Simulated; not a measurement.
**Pd(100) / 3 × (3 Rh(100), 3 Pd(100)) / Pd(100): do interface resistances add?**

Wanted: transmission through repeats of Pd(100) / 3 × (3 Rh(100), 3 Pd(100)) / Pd(100).

Calculated with an electronic-structure code; plane-wave DFT, PBE, PAW files; ballistic transport by layer matching (Landauer), zero bias; PAW set soft_1.

## Step 1: Set-up

The cell holds 24 atoms: 15 Pd and 9 Rh. Its edges and angles: a = 2.751 Å, b = 2.751 Å, c = 45.533 Å, α = 90.0°, β = 90.0°, γ = 90.0°. It derives from Pd and Rh. Regions: lead, 9 atoms (9 Pd); films, 15 atoms (9 Rh and 6 Pd). The structure is stacked along c, and the current runs across the ab planes.

## Step 2: With 3 films

The film is laid into the lead at the lead's in-plane lattice, and the cell closes on the lead's own image. The mesh across the current, 26×26, is finer than the density's, because channels open and close sharply across the zone. Energies from -1 to 1 eV in steps of 0.036 eV cover the slope of the Fermi function at 300 K, so the program can form a conductance.

input.yaml reads:

```yaml
crystal:
  lattice:
    - [2.7505039575, 0.0, 0.0]
    - [0.0, 2.7505039575, 0.0]
    - [0.0, 0.0, 45.5330444072]
  atoms:
    - { symbol: Pd, position: [0.0, 0.0, 0.0213570169] }
    - { symbol: Pd, position: [0.5, 0.5, 0.0640710508] }
    - { symbol: Pd, position: [0.0, 0.0, 0.1067850846] }
    - { symbol: Pd, position: [0.5, 0.5, 0.1494991185] }
    - { symbol: Rh, position: [0.0, 0.0, 0.1908166627] }
    - { symbol: Rh, position: [0.5, 0.5, 0.2307377174] }
    - { symbol: Rh, position: [0.0, 0.0, 0.2706587721] }
    - { symbol: Pd, position: [0.5, 0.5, 0.3119763164] }
    - { symbol: Pd, position: [0.0, 0.0, 0.3546903503] }
    - { symbol: Pd, position: [0.5, 0.5, 0.3974043841] }
    - { symbol: Rh, position: [0.0, 0.0, 0.4387219284] }
    - { symbol: Rh, position: [0.5, 0.5, 0.4786429831] }
    - { symbol: Rh, position: [0.0, 0.0, 0.5185640378] }
    - { symbol: Pd, position: [0.5, 0.5, 0.559881582] }
    - { symbol: Pd, position: [0.0, 0.0, 0.6025956159] }
    - { symbol: Pd, position: [0.5, 0.5, 0.6453096497] }
    - { symbol: Rh, position: [0.0, 0.0, 0.686627194] }
    - { symbol: Rh, position: [0.5, 0.5, 0.7265482487] }
    - { symbol: Rh, position: [0.0, 0.0, 0.7664693034] }
    - { symbol: Pd, position: [0.5, 0.5, 0.8077868477] }
    - { symbol: Pd, position: [0.0, 0.0, 0.8505008815] }
    - { symbol: Pd, position: [0.5, 0.5, 0.8932149154] }
    - { symbol: Pd, position: [0.0, 0.0, 0.9359289492] }
    - { symbol: Pd, position: [0.5, 0.5, 0.9786429831] }
kpoints:
  mp_grid: { grid: [14, 14, 1] }
hamiltonian:
  xc: pbe
  pseudopotentials: { kind: paw, paw: { folder: soft_1 } }
scf:
  occupations: { method: fermi_dirac, width: 0.1 }
output:
  transmission: { leads: [[0, 1]], kmesh: [26, 26], e_range: [-1.0, 1.0], de: 0.036 }
  write_potential: true
  write_density: true
  volumetric_format: npy
  elf: true
```

Run with:

```console
$ dft run input.yaml --threads 4 --pin off --max-ram 8192MiB --backend cpu --events-out ev --progress --plain --runs-dir out
```

Numbers of over 12 decimals in the logs are rounded to 6 here.

The program printed:

```text
Engine: dft, x86_64-unknown-linux-gnu
Pseudopotentials: kind: paw
Pseudopotential: Pd, paw, valence charge 18, recommended cutoff 420 eV (normal), soft_1/Pd.paw
Pseudopotential: Rh, paw, valence charge 17, recommended cutoff 420 eV (normal), soft_1/Rh.paw
Functional definition: PBE
  parameter kappa = 0.804
  parameter beta = 0.066725
  exchange = pbe_x(kappa = kappa, mu = beta*pi^2/3)
  correlation = pbe_c(beta = beta)
Crystal: 24 atoms, lattice volume = 344.470 Å³
Basis set: ecut = 420 eV, 6877 PW (Γ)
Bands: 254, of which v1, the nominal top of the filled ones, is band 212 counted from 1 (211 counted from 0)
Symmetry: 16 space group operations
Space group: P4/mmm (ITA 123), of the structure as read, at distance tolerance 7.0e-5 Å
k-points: 36 of 196
Non-local potential: Pd, projectors of the file, l = 0: 2, l = 1: 2, l = 2: 2, l = 3: 1
Non-local potential: Rh, projectors of the file, l = 0: 3, l = 1: 2, l = 2: 2, l = 3: 1
PAW form: soft (Blöchl's): semilocal exchange-correlation on the pseudo side does not see the compensation charge
PAW one-centre angular grid: Pd, 590 points (default); XC on 64 Gauss nodes
PAW one-centre angular grid: Rh, 590 points (default); XC on 64 Gauss nodes
Initial density: superposition of atomic densities (chi_scale 0.1, normalization cell, long waves of neutral atoms (reshape's long-wave potential 7.22 eV rms, cloud 2.81 Å wide))
Initial wavefunctions: pseudopotential atomic-orbital guess
Functional: x = pbe(κ = 0.804, μ = 0.219515), c = pbe(β = 0.066725)
SCF iter   1: F=—  HF=-162259.709537 eV  |F-HF|=—  |Δ(HF+E_count)|=         —  Δρ=2.42e-1  dr2=5.63e3  ethr=3.10e-3  ⟨swp⟩=5.0  Hψ=28110  notcnv=0  defer=204
preconditioner: auto → Kerker (q_TF=auto, 2.823 Å⁻¹)  [metal: Δε(μ)=0.012 eV  Ē_g=7.752 eV  σ=0.100 eV  W_gap=0.03  n_scr=140 (ndim 8)  ℏωp=30.4 eV  f_vac=0.000  D(μ)=29.56/eV (n_scr^D=376)]
SCF iter   2: F=—  HF=-162226.472475 eV  |F-HF|=—  |Δ(HF+E_count)|=    3.32e1  Δρ=8.09e-2  dr2=6.86e2  ethr=3.10e-3  ⟨swp⟩=2.1  Hψ=18159  notcnv=0  defer=603
SCF iter   3: F=—  HF=-162220.684438 eV  |F-HF|=—  |Δ(HF+E_count)|=    5.79e0  Δρ=4.26e-2  dr2=4.76e1  ethr=3.10e-3  ⟨swp⟩=2.0  Hψ=14860  notcnv=0  defer=659
SCF iter   4: F=—  HF=-162220.135462 eV  |F-HF|=—  |Δ(HF+E_count)|=   5.49e-1  Δρ=2.43e-2  dr2=1.32e2  ethr=3.10e-3  ⟨swp⟩=2.0  Hψ=10962  notcnv=0  defer=681  recentre
SCF iter   5: F=—  HF=-162219.941367 eV  |F-HF|=—  |Δ(HF+E_count)|=   1.94e-1  Δρ=5.20e-3  dr2=6.40e0  ethr=3.10e-3  ⟨swp⟩=1.0  Hψ=8462  notcnv=0  defer=681
SCF iter   6: F=—  HF=-162219.918920 eV  |F-HF|=—  |Δ(HF+E_count)|=   2.24e-2  Δρ=1.62e-3  dr2=3.27e-1  ethr=1.51e-3  ⟨swp⟩=1.0  Hψ=8462  notcnv=0  defer=682
SCF iter   7: F=—  HF=-162219.917154 eV  |F-HF|=—  |Δ(HF+E_count)|=   1.77e-3  Δρ=3.58e-4  dr2=3.68e-2  ethr=7.74e-5  ⟨swp⟩=1.0  Hψ=8744  notcnv=0  defer=682
SCF iter   8: F=—  HF=-162219.917100 eV  |F-HF|=—  |Δ(HF+E_count)|=   5.41e-5  Δρ=1.68e-4  dr2=5.15e-3  ethr=8.70e-6  ⟨swp⟩=1.0  Hψ=8462  notcnv=0  defer=682
SCF iter   9: F=—  HF=-162219.917093 eV  |F-HF|=—  |Δ(HF+E_count)|=   7.51e-6  Δρ=3.72e-5  dr2=2.26e-4  ethr=1.22e-6  ⟨swp⟩=1.0  Hψ=8462  notcnv=0  defer=682
SCF iter  10: F=—  HF=-162219.917096 eV  |F-HF|=—  |Δ(HF+E_count)|=   3.56e-6  Δρ=1.15e-5  dr2=1.24e-5  ethr=5.33e-8  ⟨swp⟩=1.0  Hψ=8462  notcnv=0  defer=682
SCF iter  11: F=—  HF=-162219.916698 eV  |F-HF|=—  |Δ(HF+E_count)|=   3.99e-4  Δρ=3.91e-6  dr2=2.12e-6  ethr=2.93e-9  ⟨swp⟩=1.0  Hψ=8931  notcnv=0  defer=682
SCF iter  12: F=-162219.916698 eV  HF=-162219.916698 eV  |F-HF|=7.38e-8  |Δ(HF+E_count)|=   7.10e-9  Δρ=1.28e-6  dr2=7.51e-8  ethr=2.36e-11  ⟨swp⟩=8.2  Hψ=28657  notcnv=0
SCF 1 converged in 12 iterations: F = -162219.916698 eV  dr2 = 7.51e-8
  greatest PAW one-centre occupation: 1.000 electrons in one spin orbital (limit 2), on the Rh atom at site 11 (counted from 0), in its partial waves of l = 0
transmission: 872 of 8715 steps passed
transmission: 1743 of 8715 steps passed
[...]
transmission: 8715 of 8715 steps passed
SCF converged after 12 iterations
Free energy (F): -162219.916698 eV
Harris-Foulkes:  -162219.916698 eV  (|F-HF|=7.38e-8)
Internal energy: -162218.607150 eV  (E = F + TS)
E sigma→0 (E₀):  -162219.261924 eV
Entropy (-TS):   -1.309548 eV (-54.564 meV/atom)
Fermi energy:    20.718185 eV
--- Per-component energies (eV) ---
  E_band       = -2846.086367
  E_kinetic    = 11568.911261
  E_local      = -40713.902880  (includes V_loc(G=0)·N_el)
  E_nonlocal   = 8242.679648
  E_hartree    = 15982.354968
  E_xc         = -3898.327057
  E_vxc        = -4912.948105  (∫ρ·V_xc dr)
  E_paw        = -89590.367950  (= ΣΔE_a)
  E_vpaw       = -8995.536890  (= ΣTr[D̂ρ^β])
  E_aug_tail   = 0.004171  (compensation charges beyond the density's cutoff)
  E_ewald      = -63809.959312
  E_smearing   = -1.309548  (= −TS)
  E_closure    = 0.000000  (closes the sum)
  Σ components = -162219.916698   (vs F -162219.916698, Δ=0.00e0)
--- Band table (eV; the first three rows and the last of 36) ---
  k-point 0: bands = [... 208 lower, 20.3119, 20.4004, 20.4004, 20.4384, 20.4384, 20.4660, 20.5183, 20.5705, ... 38 higher]
  k-point 1: bands = [... 208 lower, 20.2367, 20.3008, 20.3130, 20.3184, 20.3913, 20.4221, 20.4414, 20.4641, ... 38 higher]
  k-point 2: bands = [... 208 lower, 20.0489, 20.0627, 20.0679, 20.2041, 20.2540, 20.2555, 20.2743, 20.3015, ... 38 higher]
  k-point 35: bands = [... 208 lower, 21.3617, 21.3617, 21.5712, 21.5712, 21.5754, 21.5763, 21.5763, 21.5789, ... 38 higher]
--- Transmission ---
  basis      : 69 plane waves across, 83 finite elements along
  points     : 105, standing for a mesh of 26 x 26
  filling    : by the input's occupations and mesh, since the crystals that have channels conduct as metals do. If one of these is a semiconductor, that mesh has misplaced its level
  energies   : 56 from -1.000000 to 0.980000 eV about the Fermi level, 0.036000 eV apart; the leads are filled to 0.000000 eV, and channels, transmission and decay are at 0.008000 eV
  crystal 0  : Pd1, at the sites [0, 1], period 1.9449 Å, over 17.50 Å; its Hamiltonian steps by up to 6.5 meV
    offset         : up to 0.0000 Å between an atom of the period and one for which it stands
    filled         : 32.0 meV over the level at which it is neutral
    channels       : 1.457101e0 a spin
    conductance    : 1.5661e15 S/m² at 300 K; may be off by some 0.0 % by where its bands' edges are placed, 4.4 % from the k-mesh, 13.2 % from the distance to neutral
    slowest decay  : 0.0190 /Å at (0.4231, 0.0000)
  junction   : crystal 0 to crystal 0, -0.70 to 42.89 Å
    transmission   : 6.805451e-1 a spin
    conductance    : 7.5148e14 S/m² at 300 K (7.1995e14 on every other point, 7.4791e14 on every other energy)
    error estimate : 0.5 % from the energy spacing and 0.1 % from band edges of the leads and from resonances (wavevectors taken as independent; lower de), 7.5 % from the k-mesh, 11.5 % from the steps of its leads' Hamiltonians or their offsets (lay more layers), 9.7 % from the distance to neutral
    resistance     : 6.9221e-4 Ω µm² beyond half of each lead's own
```

It took 3.7 min on 4 threads of Intel Xeon Platinum 8559C (Emerald Rapids), shared host; peak memory 3.2 GiB; 13 min of CPU time.

This step gave:

- free energy: -162219.9167 eV
- energy at zero smearing: -162219.2619 eV
- Fermi energy: 20.72 eV
- cell area: 7.565 Å²
- step of the lead's potential: 6.5 meV
- ballistic conductance of the lead: 1.57e15 S/m²
- estimated errors of the lead's conductance: 0, 4.4, 13.2 % (band edges, k-mesh, distance from neutral)
- lead conductance per cell: 1.529 G₀
- conductance of the junction: 7.51e14 S/m²
- junction conductance per cell: 0.7337 G₀
- estimated errors of the junction's conductance: 0.5, 0.1, 7.5, 11.5, 9.7 % (energy step, band edges, k-mesh, leads' steps, distance from neutral)
- area resistance that the stack adds (contact term taken off, spin by spin): 0.6922 fΩ m²

Per spin. Transmission, zone mean against energy, zero at the Fermi level:

energy (eV), transmission, zone mean and a bar from the least value:
```
   -1.000       1.30 ##############################
   -0.928       1.30 ##############################
   -0.856       1.14 ########################
   -0.784       1.16 #########################
   -0.712       1.20 ##########################
   -0.676       1.16 #########################
   -0.604       1.18 ##########################
   -0.532       1.24 ############################
   -0.460       1.22 ###########################
   -0.388       1.16 #########################
   -0.316       1.13 ########################
   -0.244       1.09 #######################
   -0.172       1.00 ####################
   -0.100       0.98 ###################
   -0.028       0.82 #############
    0.008       0.68 #########
    0.080       0.63 #######
    0.152       0.51 ###
    0.224       0.46 #
    0.296       0.43 
    0.368       0.48 ##
    0.440       0.49 ##
    0.512       0.55 ####
    0.584       0.59 #####
    0.656       0.63 #######
    0.692       0.66 ########
    0.764       0.68 #########
    0.836       0.68 ########
    0.908       0.68 ########
    0.980       0.70 #########
```

Per spin. Open channels, zone mean, lead against energy, zero at the Fermi level:

energy (eV), open channels, zone mean, lead and a bar from the least value:
```
   -1.000       2.22 #########################
   -0.964       2.17 #########################
   -0.892       2.17 #########################
   -0.856       2.15 ########################
   -0.784       2.21 #########################
   -0.748       2.17 #########################
   -0.676       2.15 ########################
   -0.640       2.16 ########################
   -0.568       2.22 #########################
   -0.532       2.30 ###########################
   -0.460       2.30 ###########################
   -0.424       2.35 ###########################
   -0.352       2.30 ###########################
   -0.316       2.27 ##########################
   -0.244       2.37 ############################
   -0.208       2.51 ##############################
   -0.136       2.35 ###########################
   -0.100       2.18 #########################
   -0.028       1.72 #################
    0.008       1.46 #############
    0.080       1.17 #########
    0.116       1.03 ######
    0.188       0.95 #####
    0.224       0.84 ###
    0.296       0.63 
    0.332       0.68 #
    0.404       0.68 #
    0.440       0.67 #
    0.512       0.67 #
    0.548       0.67 #
    0.620       0.68 #
    0.656       0.71 #
    0.728       0.72 #
    0.764       0.72 #
    0.836       0.72 #
    0.872       0.72 #
    0.944       0.76 ##
    0.980       0.74 ##
```

Transmission over k1 and k2. At 0.0080 eV from the Fermi level.

Ten even steps from '0' (0.00) to '9' (1.98):
```
44020200000000000000020204
00001000000000000000001000
02000440000099900000440002
00108998440145410448998010
02049765540455540455679402
00049655563355533655569400
00008555559455549555558000
00004555559579759555554000
00004465556669666555644000
00000039965458545699300000
00001434564025204654341000
00094555765255525675554900
00095555998555558995555900
00094555765255525675554900
00001434564025204654341000
00000039965458545699300000
00004465556669666555644000
00004555559579759555554000
00008555559455549555558000
00049655563355533655569400
02049765540455540455679402
00108998440145410448998010
02000440000099900000440002
00001000000000000000001000
44020200000000000000020204
84000000000000000000000004
```
Columns: k1 (b1) from -0.5 to 0.462; rows upwards: k2 (b2) from -0.5 to 0.462.

Open channels over k1 and k2. At 0.0080 eV from the Fermi level.

Ten even steps from '0' (0.00) to '9' (4.00):
```
55277995500000000055997725
02222200000000000000022222
57222220000055500000222227
97225555222222222225555227
99225555522227222255555229
99025555552227222555555209
95005555555277725555555005
95002555555557555555552005
00002255555555555555522000
00002225555555555555222000
00002222555555555552222000
00052227555577755557222500
00052777755577755577772500
00052227555577755557222500
00002222555555555552222000
00002225555555555555222000
00002255555555555555522000
95002555555557555555552005
95005555555277725555555005
99025555552227222555555209
99225555522227222255555229
97225555222222222225555227
57222220000055500000222227
02222200000000000000022222
55277995500000000055997725
55059999900000000099999505
```
Columns: k1 (b1) from -0.5 to 0.462; rows upwards: k2 (b2) from -0.5 to 0.462.

ELF in the ca plane at fractional y = 0.000, with atoms of Pd and Rh within 0.2 Å of it. It is the smooth field of the valence electrons, not physical close to the nuclei.

Ten even steps from '0' (0.16) to '9' (0.75), each cell a mean:
```
34224200000431241000026997400002699740000034
13443100000234430000003664111111366410000013
01221000000012210000111221111111122101000001
10000100001000001000111111111112111111000110
00110000000001101000111111111111111111000100
02332000000134320000102453111111145311000013
24334200000343341000015886310001588630000034
34114300000431242000027998400002799851000043
```
Columns run along c (16.0 Å, from fractional 0.00 to 0.35 of the cell), rows up along a (2.8 Å). Atoms in or near the plane, at fractional coordinates: Pd at (0.02, 0.00), Pd at (0.11, 0.00), Rh at (0.19, 0.00), Rh at (0.27, 0.00).

Electrostatic potential energy in the ca plane at fractional y = 0.000, with atoms of Pd and Rh within 0.2 Å of it. With pseudopotentials it is smooth inside the atoms' cores, unlike the true potential.

Values in eV, 5 rows by 16 columns, each cell a mean:
```
-14 -22  22  22 -20 -16  23  19 -36 -12  23   4 -43  10  23  -2
 14  11  22  22  12  13  22  21   6  14  21  18   3  20  22  17
 21  20  22  22  20  21  22  22  19  21  20  21  18  22  21  22
  5   0  22  22   1   3  22  21  -9   6  22  14 -14  17  23  11
-21 -30  21  22 -28 -24  23  18 -43 -18  23   0 -50   7  24  -7
```
Columns run along c (16.0 Å, from fractional 0.00 to 0.35 of the cell; values clipped at the 3rd and 97th percentile), rows up along a (2.8 Å). Atoms in or near the plane, at fractional coordinates: Pd at (0.02, 0.00), Pd at (0.11, 0.00), Rh at (0.19, 0.00), Rh at (0.27, 0.00).

Valence density in the ca plane at fractional y = 0.000, with atoms of Pd and Rh within 0.2 Å of it. It is the smooth field of the valence electrons, not physical close to the nuclei.

Values in e/Å³, 5 rows by 16 columns, each cell a mean:
```
 5  6  0  0  6  5  0  0  6  3  0  1  8  1  0  3
 1  1  0  0  1  1  0  0  1  1  0  0  1  0  0  0
 0  0  0  0  0  0  0  0  0  0  0  0  0  0  0  0
 2  2  0  0  2  2  0  0  2  1  0  1  3  0  0  1
 6  8  0  0  8  7  0  0  9  4  0  2 10  1  0  4
```
Columns run along c (16.0 Å, from fractional 0.00 to 0.35 of the cell), rows up along a (2.8 Å). Atoms in or near the plane, at fractional coordinates: Pd at (0.02, 0.00), Pd at (0.11, 0.00), Rh at (0.19, 0.00), Rh at (0.27, 0.00).

The lead's potential steps by 6.5 meV from period to period, small in itself. The program estimates the junction's conductance to 7.5 % from the k-mesh, 9.7 % from the leads' distance from neutral and 12 % from their steps.

By hand: 1/G − 1/G_lead = 1/0.7515 − 1/1.566 = 0.692 fΩ m² with G in 10¹⁵ S/m².

[end of part 1 of 2]

[Logs are printed without paths, hosts, clocks, repeated set-up lines and the standing remarks that a program may print on its own settings, such as how far it seeks lower states.]

[Hosts, paths, dates, database ids (printed as entryN), source tags and the programs' standing remarks are cut or masked in the printed files.]
